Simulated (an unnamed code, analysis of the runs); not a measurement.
# Scatterers in a linear Os chain, part 3 of 4

Which defect blocks the current most, and in which spin?

unnamed code; DFT PBE, plane waves, PAW; relaxation of a chain's period (the session's first sound run).

So far. Step 3 (The wire at its relaxed period): At the computed energy nearest the Fermi level there are 6 channels a spin, and the thermal average gives 6.00 G₀. Step 4 (Relaxing the junction): The largest force component on a free atom ends at 0.013 eV/Å, under the limit of 0.03. Bi ends nearest to Os at 2.48 Å and Os at 2.48 Å.

## Step 5: Transmission between the leads, defect one Os replaced by Bi

This step: DFT PBE, plane waves, PAW; transmission of a junction in a chain (unnamed code).

The cell is now read as a scatterer between two semi-infinite leads, named by two sites one period apart. The scattering states in its self-consistent potential are matched to the leads' states at each energy. One point across is taken, as for a wire in vacuum.

input.yaml reads:

```yaml
crystal:
  lattice:
    - [7.5, 0.0, 0.0]
    - [0.0, 7.5, 0.0]
    - [0.0, 0.0, 26.9901297762]
  atoms:
    - { symbol: Os, position: [0.5, 0.5, 0.0] }
    - { symbol: Os, position: [0.5, 0.5, 0.08311103] }
    - { symbol: Os, position: [0.5, 0.5, 0.16622206] }
    - { symbol: Os, position: [0.5, 0.5, 0.24933309] }
    - { symbol: Os, position: [0.5, 0.5, 0.3292672747] }
    - { symbol: Os, position: [0.5, 0.5, 0.4081804294] }
    - { symbol: Bi, position: [0.5, 0.5, 0.5] }
    - { symbol: Os, position: [0.5, 0.5, 0.5918195706] }
    - { symbol: Os, position: [0.5, 0.5, 0.6707327253] }
    - { symbol: Os, position: [0.5, 0.5, 0.75066691] }
    - { symbol: Os, position: [0.5, 0.5, 0.83377794] }
    - { symbol: Os, position: [0.5, 0.5, 0.91688897] }
kpoints:
  mp_grid: { grid: [1, 1, 5] }
scf:
  occupations: { method: fermi_dirac, width: 0.05 }
hamiltonian:
  xc: pbe
output:
  transmission:
    e_range: [-2, 2]
    de: 0.035
    kmesh: [1, 1]
    reduced_basis: true
    leads: [[11, 0]]
  dos: { projected: true, e_range: [-4, 3] }
  write_potential: true
  write_density: true
  volumetric_format: npy
  elf: true
```

Launch:

```sh
$ dft run input.yaml --threads 4 --pin off --max-ram 8192MiB --backend cpu --events-out ev --progress --plain --runs-dir out
```

Numbers of over 12 decimals in the logs are rounded to 6 here.

The log of the run:

```text
[...]
Crystal: 12 atoms, lattice volume = 1518.195 Å³
Basis set: ecut = 420 eV, 29651 PW (Γ)
Bands: 115, of which v1, the nominal top of the filled ones, is band 96 counted from 1 (95 counted from 0)
Symmetry: 16 space group operations
[...]
k-points: 3 of 5
[...]
SCF iter   1: F=—  HF=-137570.224923 eV  |F-HF|=—  |Δ(HF+E_count)|=         —  Δρ=1.43e-2  dr2=8.36e0  ethr=1.77e-3  ⟨swp⟩=7.0  Hψ=1396  notcnv=0
[...]
SCF iter  11: F=-137569.834745 eV  HF=-137569.834745 eV  |F-HF|=6.98e-8  |Δ(HF+E_count)|=   2.20e-8  Δρ=1.21e-6  dr2=8.02e-8  ethr=5.24e-11  ⟨swp⟩=5.7  Hψ=770  notcnv=0
SCF 1 converged in 11 iterations: F = -137569.834745 eV  dr2 = 8.02e-8
[...]
transmission: 34 of 204 steps passed
transmission: 68 of 204 steps passed
[...]
transmission: 204 of 204 steps passed
WARN: The output density's exchange-correlation potential varies sharply where the density is thin. Do not read a vacuum level from v_tot or v_xc, or from such a field of the output density. On a cell that repeats whose density bears no net charge and no dipole along the vacuum's axis use v_es (v_loc + v_h of the components); under efield.dipole_correction with no amplitude use v_es + v_field, which holds any externa [...]
SCF converged after 11 iterations
Free energy (F): -137569.834745 eV
[...]
Internal energy: -137569.613636 eV  (E = F + TS)
E sigma→0 (E₀):  -137569.724190 eV
Entropy (-TS):   -0.221109 eV (-18.426 meV/atom)
Fermi energy:    -1.745668 eV
[...]
--- Band table (eV) ---
  k-point 0: bands = [... 92 lower, -2.0864, -1.8301, -1.8266, -1.6762, -1.6247, -1.6215, -1.4386, -1.4368, ... 15 higher]
  k-point 1: bands = [... 92 lower, -2.0860, -1.8309, -1.8271, -1.7306, -1.6240, -1.6210, -1.4741, -1.4391, ... 15 higher]
  k-point 2: bands = [... 92 lower, -1.9291, -1.9291, -1.8320, -1.8279, -1.6229, -1.6203, -1.6084, -1.6008, ... 15 higher]
--- Transmission ---
  basis      : 497 plane waves across, 34 finite elements along
  points     : 1, standing for a mesh of 1 x 1
[...]
crystal 0  : Os1, at the sites [11, 0], period 2.2432 Å, over 15.70 Å; its Hamiltonian steps by up to 22.3 meV
[...]
filled         : 18.7 meV over the level at which it is neutral
    channels       : 6.000000e0 a spin
[...]
junction   : crystal 0 to crystal 0, 0.42 to 25.17 Å
    transmission   : 2.724633e0 a spin
    error estimate : 1.202404e-3 a spin from the reduction of the transverse basis, at the most 1.580720e-3 at 0.205000 eV
    conductance    : 3.7462e14 S/m² at 300 K (3.7456e14 on every other energy)
    error estimate : 0.0 % from the energy spacing and 0.0 % from band edges of the leads and from resonances (wavevectors taken as independent; lower de), 0.0 % from the reduction of the transverse basis, 0.9 % from the steps of its leads' Hamiltonians or their offsets (lay more layers), 0.3 % from the distance to neutral
    resistance     : 1.4594e-3 Ω µm² beyond half of each lead's own
```

Elapsed: 33 s, on 4 threads of Intel Xeon Platinum 8488C (Sapphire Rapids), shared host; peak memory 2.7 GiB.

This step gave:

- energy at zero smearing: -137569.7242 eV
- transmission at the energy nearest the Fermi level, one spin: 2.725
- step of the lead's Hamiltonian: 22.3 meV
- conductance of the junction: 2.720 G₀

Table of transmission, one spin by energy, zero at the Fermi level:

```csv
energy (eV),"transmission, one spin"
-2.000,1.53
-1.790,1.64
-1.615,1.74
-1.405,1.88
-1.195,2.06
-0.985,2.27
-0.810,2.45
-0.600,2.63
-0.390,2.75
-0.215,2.78
-0.005,2.72
0.205,2.57
0.415,2.36
0.590,2.17
0.800,1.96
1.010,1.80
1.185,1.71
1.395,1.72
1.605,1.67
1.815,1.65
```

Table of open channels of the lead, one spin by energy, zero at the Fermi level:

energy (eV), open channels of the lead, one spin and a bar from the least value:
```
   -2.000       4.00 ##########
   -1.790       4.00 ##########
   -1.615       4.00 ##########
   -1.405       6.00 ##############################
   -1.195       6.00 ##############################
   -0.985       6.00 ##############################
   -0.810       6.00 ##############################
   -0.600       6.00 ##############################
   -0.390       6.00 ##############################
   -0.215       6.00 ##############################
   -0.005       6.00 ##############################
    0.205       6.00 ##############################
    0.415       6.00 ##############################
    0.590       4.00 ##########
    0.800       4.00 ##########
    1.010       4.00 ##########
    1.185       4.00 ##########
    1.395       4.00 ##########
    1.605       3.00 
    1.815       3.00
```

Projected DOS an atom over height of the atomic layer and energy from the Fermi level. Layers: Os Os Os Os Os Os Bi Os Os Os Os Os (hydrogen named only where alone); broadened by a Gaussian of 0.15 eV, since few k-points sample the long cell.

Ten even steps from '0' (0.04 states/eV) to '9' (5.19 states/eV), each cell a mean:
```
321111111112
211221012211
110011011001
332221212223
456544244565
455356265355
345236263254
534416261443
342514241524
434514141543
557324242375
865243234256
333693039633
142553135524
231212121213
211221012211
302322022320
101101010110
001000000010
023011011032
011000000011
000000000000
```
Columns: height of the atomic layer (Å) from 0 to 24.7 (not evenly spaced); rows upwards: energy from the Fermi level (eV) from -3.98 to 1.47.

Valence density in the ca plane at fractional y = 0.500, with atoms of Os and Bi within 0.2 Å of it. It is the smooth field of the valence electrons, not physical close to the nuclei.

Ten even steps from '0' (0.0 e/Å³) to '9' (7.9 e/Å³), each cell a mean:
```
00000000000000000000000000000000000000000000
00000000000000000000000000000000000000000000
00000000000000000000000000000000000000000000
00000000000000000000000000000000000000000000
00000000000000000000000000000000000000000000
00000000000000000000000000000000000000000000
00000000000000000000000000000000000000000000
22100012100012100122100011100001210001210001
67311267411367411367310136520014762125752125
99621499721599722699610259841027994138983138
89511489621489621589510157731026983127973137
44200134210134210244200023310002431013431013
00000000000000000000000000000000000000000000
00000000000000000000000000000000000000000000
00000000000000000000000000000000000000000000
00000000000000000000000000000000000000000000
00000000000000000000000000000000000000000000
00000000000000000000000000000000000000000000
00000000000000000000000000000000000000000000
00000000000000000000000000000000000000000000
```
Columns run along c (16.0 Å, from fractional 0.16 to 0.75 of the cell), rows up along a (7.5 Å). Atoms in or near the plane, at fractional coordinates: Os at (0.17, 0.50), Os at (0.25, 0.50), Os at (0.33, 0.50), Os at (0.41, 0.50), Bi at (0.50, 0.50), Os at (0.59, 0.50), Os at (0.67, 0.50).

Electrostatic potential energy in the ca plane at fractional y = 0.500, with atoms of Os and Bi within 0.2 Å of it. With pseudopotentials it is smooth inside the atoms' cores, unlike the true potential.

Ten even steps from '0' (-62 eV) to '9' (4 eV), each cell a mean:
```
99999999999999999999999999999999999999999999
99999999999999999999999999999999999999999999
99999999999999999999999999999999999999999999
99999999999999999999999999999999999999999999
99999999999999999999999999999999999999999999
99999999999999999999999999999999999999999999
88999988899988899988999988889998889998889998
55688755688755688755688864468886557876557875
11367411257311266311368610027852114752125752
00156200145200145100157400006740002530003530
00256300146200155200257500016741003641003630
33578533477533477533578731157874336764236863
77899877889877889877899877789988778987778987
99999999999999999999999999999999999999999999
99999999999999999999999999999999999999999999
99999999999999999999999999999999999999999999
99999999999999999999999999999999999999999999
99999999999999999999999999999999999999999999
99999999999999999999999999999999999999999999
99999999999999999999999999999999999999999999
```
Columns run along c (16.0 Å, from fractional 0.16 to 0.75 of the cell; values clipped at the 3rd and 97th percentile), rows up along a (7.5 Å). Atoms in or near the plane, at fractional coordinates: Os at (0.17, 0.50), Os at (0.25, 0.50), Os at (0.33, 0.50), Os at (0.41, 0.50), Bi at (0.50, 0.50), Os at (0.59, 0.50), Os at (0.67, 0.50).

ELF in the ca plane at fractional y = 0.500, with atoms of Os and Bi within 0.2 Å of it. It is the smooth field of the valence electrons, not physical close to the nuclei.

Ten even steps from '0' (0.00) to '9' (0.66), each cell a mean:
```
00000000000000000000000000000000000000000000
00000000000000000000000000000000000000000000
00000000000000000111000000000000111000000000
11111111111111112221111222221111222211111111
33333333333333333333223445543322333333233333
44444434455433455444345667766433445554345554
44455444456444466444446776677544445654445654
77555467555567555577546666667546765556765556
99855799955799855899845642356559997569996569
76965986975976965976955522136479588579598589
98955898965898965988955631146569897579897579
99655589755689755699646665566547985558985558
55455455456445456455446766667644555654545654
44455444456444456444445777776544445654345654
33344333444433344433334566654333344443334443
22222222222222222222222234332222222222222222
11110111111111111111111111111111111111111111
00000000000000000000000000000000000000000000
00000000000000000000000000000000000000000000
00000000000000000000000000000000000000000000
```
Columns run along c (16.0 Å, from fractional 0.16 to 0.75 of the cell), rows up along a (7.5 Å). Atoms in or near the plane, at fractional coordinates: Os at (0.17, 0.50), Os at (0.25, 0.50), Os at (0.33, 0.50), Os at (0.41, 0.50), Bi at (0.50, 0.50), Os at (0.59, 0.50), Os at (0.67, 0.50).

By hand: the program gives 3.7462 × 10^14 S/m² over the cell's cross-section of 56.25 Å² = 5.625 × 10^-19 m², so one cell conducts 2.107 × 10^-4 S. Divided by G0 = 2e²/h = 7.748 × 10^-5 S this is 2.72 G0, a resistance of 4.75 kΩ.

The conductance is 2.72 G₀, with 6 channels a spin open in the lead. The lead's Hamiltonian steps by 22.3 meV, which the program lets pass, though it counts in the error estimate.

## Step 6: Conductance and thermopower from T(E)

This step: Landauer integrals over the computed T(E), interpolated linearly between its energies (analysis of the runs above).

Conductance and thermopower are moments of T(E) over the thermal window; sliding the window along E stands for a gate that leaves T(E) rigid.

This step gave:

| Property | Result |
| --- | --- |
| conductance at 300 K, interpolated from T(E) | 2.719 G₀ |
| thermopower at 300 K | 1.405 μV/K |
| Lorenz number over L0 | 0.9965 |

T(E) held rigid; rough near sharp steps of T(E). Conductance at 300 K against shift of the leads' level:

```csv
shift of the leads' level (eV),conductance at 300 K (G₀)
-1.65,1.72
-1.55,1.78
-1.45,1.85
-1.40,1.89
-1.30,1.97
-1.20,2.06
-1.10,2.15
-1.05,2.20
-0.95,2.30
-0.85,2.40
-0.75,2.50
-0.65,2.59
-0.60,2.63
-0.50,2.70
-0.40,2.75
-0.30,2.77
-0.20,2.78
-0.15,2.77
-0.05,2.74
0.05,2.69
0.15,2.62
0.20,2.58
0.30,2.48
0.40,2.37
0.50,2.27
0.60,2.16
0.65,2.10
0.75,2.00
0.85,1.92
0.95,1.84
1.05,1.77
1.10,1.75
1.20,1.71
1.30,1.70
1.40,1.73
1.45,1.73
1.55,1.69
1.65,1.66
```

T(E) held rigid; rough near sharp steps of T(E). Table of thermopower at 300 K by shift of the leads' level:

shift of the leads' level (eV), thermopower at 300 K (μV/K) and a bar from the least value:
```
    -1.65      -2.55 ###
    -1.55      -2.65 ###
    -1.45      -2.82 ##
    -1.40      -2.91 ##
    -1.30      -3.11 #
    -1.20      -3.27 
    -1.10      -3.35 
    -1.05      -3.35 
    -0.95      -3.26 
    -0.85      -3.05 #
    -0.75      -2.73 ###
    -0.65      -2.32 ####
    -0.60      -2.09 #####
    -0.50      -1.58 ########
    -0.40      -1.03 ##########
    -0.30      -0.44 #############
    -0.20       0.16 ###############
    -0.15       0.47 ################
    -0.05       1.10 ###################
     0.05       1.71 ######################
     0.15       2.28 ########################
     0.20       2.54 #########################
     0.30       2.98 ###########################
     0.40       3.33 #############################
     0.50       3.54 ##############################
     0.60       3.61 ##############################
     0.65       3.59 ##############################
     0.75       3.46 #############################
     0.85       3.20 ############################
     0.95       2.82 ###########################
     1.05       2.30 ########################
     1.10       1.98 #######################
     1.20       1.12 ###################
     1.30      -0.29 #############
     1.40      -1.13 ##########
     1.45       0.63 #################
     1.55       1.61 #####################
     1.65       0.74 ##################
```

The two levels move by half the bias each and T(E) is held rigid. Table of current from the zero-bias T(E) by bias:

```csv
bias (V),current from the zero-bias T(E) (μA)
0.000,0
0.100,21.1
0.200,42.1
0.300,63.0
0.400,83.8
0.500,104
0.600,125
0.700,145
0.800,165
0.900,185
1.000,204
1.100,223
1.200,242
1.300,260
1.400,278
1.500,296
1.600,313
1.700,330
1.800,347
1.900,363
2.000,379
```

By hand, Mott's formula: S = −(π²k²T/3e) d ln T/dE, and π²k²T/3e = 7.33 μV/K × eV at 300 K. The computed T is 2.76 at -0.075 eV and 2.68 at +0.065 eV, so d ln T/dE ≈ -0.189 per eV and S ≈ 1.38 μV/K, against 1.41 from the integrals.

The thermopower is 1.41 μV/K. The Lorenz ratio is 1.00, where the Wiedemann-Franz law gives 1. Moving the level by up to 0.1 eV either way gives 0.79 to 2.0 μV/K.

[end of part 3 of 4]

[Logs are printed without paths, hosts, clocks, repeated set-up lines and the standing remarks that a program may print on its own settings, such as how far it seeks lower states.]

[Hosts, paths, dates, database ids (printed as entryN), source tags and the programs' standing remarks are cut or masked in the printed files.]
